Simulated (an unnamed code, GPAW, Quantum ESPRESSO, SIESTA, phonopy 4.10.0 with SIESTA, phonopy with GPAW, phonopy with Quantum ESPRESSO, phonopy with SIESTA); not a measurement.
# CdAgCl3 (Pm-3m): modes at Γ in several programs, part 3 of 3

Aim: the zone-centre modes of CdAgCl3 (Pm-3m) from the forces on displaced atoms, in more than one program.

Quantum ESPRESSO 7.5; DFT PBE, plane waves, GBRV ultrasoft pseudopotentials (first level; the others are named where they enter).

So far, highest optical zone-centre mode (no LO-TO term) (cm⁻¹): step 5 (from forces to phonons, Quantum ESPRESSO PBE (own cell)) 266; step 8 (from forces to phonons, GPAW PBE (own cell)) 261; step 11 (force constants by phonopy, GPAW PBE szp(dzp)) 270.

The structure was built from a prototype and need not be the compound's stable phase.

### Step 14. Force constants by phonopy, SIESTA PBE DZP

Level of this step: DFT PBE, numerical atomic orbitals (DZP), PseudoDojo norm-conserving pseudopotentials converted to PSML (phonopy 4.10.0 with SIESTA).

phonons.py

```python
import numpy as np
import phonopy

ph = phonopy.load('phonopy_disp.yaml', produce_fc=False, is_nac=False)
f = np.load('forces.npy')
ph.forces = f - f.mean(axis=1, keepdims=True)
ph.produce_force_constants()
ph.symmetrize_force_constants()
ph.run_qpoints([[0, 0, 0]])
print('THz', np.round(ph.qpoints.frequencies[0], 3))
ph.set_irreps([0, 0, 0], degeneracy_tolerance=0.05)
ph.show_irreps()
```

Launch:

```console
$ python phonons.py
```

What it wrote:

```text
THz [-2.689 -2.689 -2.689 -2.392 -2.392 -2.392 -0.    -0.     0.     1.083
  1.083  1.083  8.27   8.27   8.27 ]

-------------------------------
  Irreducible representations
-------------------------------
q-point: [0. 0. 0.]
Point group: m-3m
Point group at q-point: m-3m

Original rotation matrices:

     1         2         3         4         5         6
 --------  --------  --------  --------  --------  --------
  1  0  0  -1  0  0   0 -1  0   0  1  0  -1  0  0   1  0  0
  0  1  0   0 -1  0   1  0  0  -1  0  0   0 -1  0   0  1  0
  0  0  1   0  0 -1   0  0  1   0  0 -1   0  0  1   0  0 -1

     7         8         9        10        11        12
 --------  --------  --------  --------  --------  --------
[...]
13        14        15        16        17        18
 --------  --------  --------  --------  --------  --------
[...]
37        38        39        40        41        42
[...]
43        44        45        46        47        48
[...]
Transformation matrix:

 1.000  0.000  0.000
 0.000  1.000  0.000
[...]
C2        sgd       C3        S6        C4        S4
[...]
C3        S6        C2        sgd       C3        S6
[...]
C4        S4        C3        S6        C4        S4
[...]
C3        S6        C2        sgd       C3        S6
 --------  --------  --------  --------  --------  --------
[...]
C2        sgd       C3        S6        C4        S4
 --------  --------  --------  --------  --------  --------
[...]
0  0 -1   0  0  1   0  0 -1   0  0  1   0  0 -1   0  0  1
  0 -1  0   0  1  0  -1  0  0   1  0  0   0  1  0   0 -1  0

Character table:

  1 (  -2.689): T1u
    ( 3,   0.0) ( 3, 180.0) ( 1,   0.0) ( 1, 180.0) ( 1, 180.0) ( 1,   0.0)
    ( 1,   0.0) ( 1, 180.0) ( 1, 180.0) ( 1,   0.0) ( 1, 180.0) ( 1,   0.0)
    ( 1, 180.0) ( 1,   0.0) ( 1, 180.0) ( 1,   0.0) ( 0,   0.0) ( 0,   0.0)
[...]
4 (  -2.392): T2u
[...]
7 (  -0.000): T1u
[...]
10 (   1.083): T1u
[...]
13 (   8.270): T1u
[...]
( 0,   0.0) ( 0,   0.0) ( 1, 180.0) ( 1,   0.0) ( 0,   0.0) ( 0,   0.0)
    ( 1, 180.0) ( 1,   0.0) ( 0,   0.0) ( 0,   0.0) ( 1,   0.0) ( 1, 180.0)
```

Worked out from the results:

```yaml
highest_optical_zone_centre_mode_no_lo_to_term: 275.9 cm⁻¹
lowest_optical_zone_centre_mode: -89.68 cm⁻¹
```

No LO-TO term; unit eigenvectors of the mass-weighted matrix. Modes at Γ, with each element's share of the kinetic energy (negative means imaginary):

```
mode  frequency (cm⁻¹)  symmetry  Ag %  Cd %  Cl %
   1             -89.7       T1u    41     0    59
   2             -89.7       T1u    41     0    59
   3             -89.7       T1u    41     0    59
   4             -79.8       T2u     0     0   100
   5             -79.8       T2u     0     0   100
   6             -79.8       T2u     0     0   100
   7               0.0       T1u    33    34    33
   8               0.0       T1u    33    34    33
   9               0.0       T1u    33    34    33
  10              36.1       T1u    26    53    21
  11              36.1       T1u    26    53    21
  12              36.1       T1u    26    53    21
  13             275.9       T1u     0    13    87
  14             275.9       T1u     0    13    87
  15             275.9       T1u     0    13    87
```

The highest optical mode goes from 266 cm⁻¹ in the first level to 276 cm⁻¹ in the same cell.

### Step 15. The two compared: Quantum ESPRESSO PBE GBRV ultrasoft 40 (own cell) and SIESTA PBE DZP

Worked out from the results:

* root-mean-square difference: 10.36 cm⁻¹
* largest difference: 17.38 cm⁻¹

Optical modes, paired by symmetry label. Frequencies side by side, by row:

```
q (reciprocal lattice)  mode  Quantum ESPRESSO PBE GBRV ultrasoft 40 (own cell) (cm⁻¹)  SIESTA PBE DZP (cm⁻¹)
                 0 0 0     1                                                    -85.04                 -89.68
                 0 0 0     2                                                    -85.04                 -89.68
                 0 0 0     3                                                    -85.04                 -89.68
                 0 0 0     4                                                    -76.05                 -79.79
                 0 0 0     5                                                    -76.05                 -79.79
                 0 0 0     6                                                    -76.05                 -79.79
                 0 0 0    10                                                      53.5                  36.12
                 0 0 0    11                                                      53.5                  36.12
                 0 0 0    12                                                      53.5                  36.12
                 0 0 0    13                                                     266.3                  275.9
                 0 0 0    14                                                     266.3                  275.9
                 0 0 0    15                                                     266.3                  275.9
```

The largest difference on the solved modes is 17.4 cm⁻¹, 6.5 % of the first level's highest frequency, on a mode that goes from 54 to 36 cm⁻¹.

### Step 16. All levels side by side

Results are set side by side.

Optical modes at the zone centre, no LO-TO term. Levels:

```
                                            level  volume (Å³/atom)  highest (cm⁻¹)  median (cm⁻¹)  lowest optical (cm⁻¹)  imaginary modes
Quantum ESPRESSO PBE GBRV ultrasoft 40 (own cell)             27.59           266.3          -11.3                    -85                6
                          GPAW PBE 600 (own cell)             27.59           261.3           -9.9                  -84.8                6
                                GPAW PBE szp(dzp)             27.59             270          -35.5                 -120.4                6
                                   SIESTA PBE DZP             27.59           275.9          -21.8                  -89.7                6
```

The highest mode spans 261.3 to 275.9 cm⁻¹ over the rows.

### Step 17. Results

| Property | Result |
| --- | --- |
| space group after relaxation | Pm-3m |
| highest and lowest optical mode, Quantum ESPRESSO PBE GBRV ultrasoft 40 (own cell) | 266 and -85 cm⁻¹ |
| highest and lowest optical mode, GPAW PBE 600 (own cell) | 261 and -85 cm⁻¹ |
| highest and lowest optical mode, GPAW PBE szp(dzp) | 270 and -120 cm⁻¹ |
| highest and lowest optical mode, SIESTA PBE DZP | 276 and -90 cm⁻¹ |
| highest optical zone-centre mode (no LO-TO term) (first level) | 266.3 cm⁻¹ |

In words: With Quantum ESPRESSO PBE the optical modes of CdAgCl3 at the zone centre run from 85i to 266 cm⁻¹, so the structure is a saddle point at this level. Without the LO-TO term the highest polar mode is the transverse one. In the first level's cell, SIESTA PBE DZP misses Quantum ESPRESSO PBE GBRV ultrasoft 40 by 3.9 %, and GPAW PBE szp(dzp), the farthest, misses it by 9.9 % of its highest frequency (root mean square). Each in its own relaxed cell, GPAW PBE 600 misses Quantum ESPRESSO PBE GBRV ultrasoft 40 by 1.0 % of its highest frequency (root mean square). Of the further levels GPAW PBE 600 (own cell) and SIESTA PBE DZP stand closest, 4.6 % apart by the same measure. Imaginary modes count as negative numbers here; near zero a small change of the force constants moves a frequency far, so these shares overstate differences in soft modes and another measure could rank the levels otherwise. Every level has imaginary modes at the zone centre, so this structure is a saddle point. No LO-TO term was added to the displaced-cell results, so polar modes near Γ lack their splitting. These are harmonic frequencies at zero temperature: anharmonic shifts and linewidths and thermal expansion are left out. The structure is a hypothetical one, built on a prototype.

Wall times in the study that this comes from, which may hold more runs than are used here (PBE, CdAgCl3, 5 atoms), on shared hosts:

| program | run | k-mesh | cutoff | basis | supercell | hardware | wall time |
| --- | --- | --- | --- | --- | --- | --- | --- |
| unnamed code | SCF | 4×4×4 | 420 eV | – | – | 4 threads of Arm Neoverse V1 | 1.2 s |

[Host names and launcher messages were left out of these logs when they were recorded.]

[Logs are printed without paths, hosts, clocks, repeated set-up lines and the standing remarks that a program may print on its own settings, such as how far it seeks lower states.]

[Hosts, paths, dates, database ids (printed as entryN), source tags and the programs' standing remarks are cut or masked in the printed files.]
